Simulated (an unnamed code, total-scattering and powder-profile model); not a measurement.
# Cell from a noisy scan: CdPb2

Simulated profile: kinematic lines, pseudo-Voigt shape with a Gaussian part from the instrument and a Lorentzian part 0.9λ/(D cos θ) + 4ε tan θ from the sample; no absorption or asymmetry.

Set-up: Co Kα1+Kα2 X-rays, λ = 1.789 Å (Kα1); 5° to 90° in steps of 0.013°; instrument width H² = U tan²θ + V tan θ + W with U = 0.00322, V = -0.00596, W = 0.0103 deg²; strongest peak 3000 counts, Poisson noise, background 2 % of it at low angle. The phase is pure CdPb2. A made-up structure: cell and coordinates come from a PBE relaxation of a made-up starting structure. Peaks picked from the smoothed scan:

```tsv
2θ (°)	height	FWHM (°)
18.370	1.4	0.118
27.083	4.4	0.220
32.926	100.0	0.204
37.273	2.5	0.204
46.660	28.9	0.257
47.834	27.4	0.249
57.221	4.5	0.286
59.289	12.7	0.302
62.072	2.5	0.315
64.442	1.8	0.311
69.004	6.7	0.343
77.692	7.8	0.383
79.521	8.2	0.427
84.065	1.0	0.178
85.667	3.3	0.488
88.323	5.7	0.485
89.173	3.3	0.236
```

Picked widths are read at half the prominence, so those of peaks with close neighbours or at the end of the range are artefacts. Each line has a Kα2 partner, which isn't picked apart here.

**Task.** Index the well-separated peaks and refine the cell.

On hexagonal axes (1/d² = 4(h² + hk + k²)/(3a²) + l²/c²) the peaks free of neighbours at other d are 27.083° = 100, 32.926° = 011, 37.273° = 002, 46.660° = 102, 47.834° = 110, 57.221° = 003, 59.289° = 201, 62.072° = 112, 64.442° = 013, 69.004° = 022, 77.692° = 113, 79.521° = 121, 85.667° = 014. Least squares on the picked positions gives a = 4.4133 Å, c = 5.6042 Å, r.m.s. 0.0249° in 2θ. The other picked peaks are weak, overlap or lie at the end of the range, and are left out of the fit. Where Kα1 and Kα2 aren't resolved the maximum lies above the Kα1 position, which biases the cell low.

The simulation used a = 4.4135 Å, c = 5.6048 Å in P-3m1, with crystallites of 200 nm and microstrain 0.001; 20 lines above 0.2 % of the strongest lie in the range and 17 maxima were picked. The fitted edges miss the true ones by up to 0.0005 Å.

In the true structure no condition holds for general hkl: the lattice is primitive. The space group sets no further condition on zones or rows. Absences alone leave P3, P-3, P312, P321, P3m1, P31m, P-31m, P-3m1, P6, P-6, P6/m, P622, P6mm, P-6m2, P-62m and P6/mmm; intensities must choose among them.

Run time: 11 s on 4 threads of Arm Neoverse V1, shared host (unnamed code, cell relaxation, PBE, CdPb2, 3 atoms, k-mesh 7×7×5, cutoff 420 eV).

[Logs are printed without paths, hosts, clocks, repeated set-up lines and the standing remarks that a program may print on its own settings, such as how far it seeks lower states.]

[A formula made up here can match a known compound.]
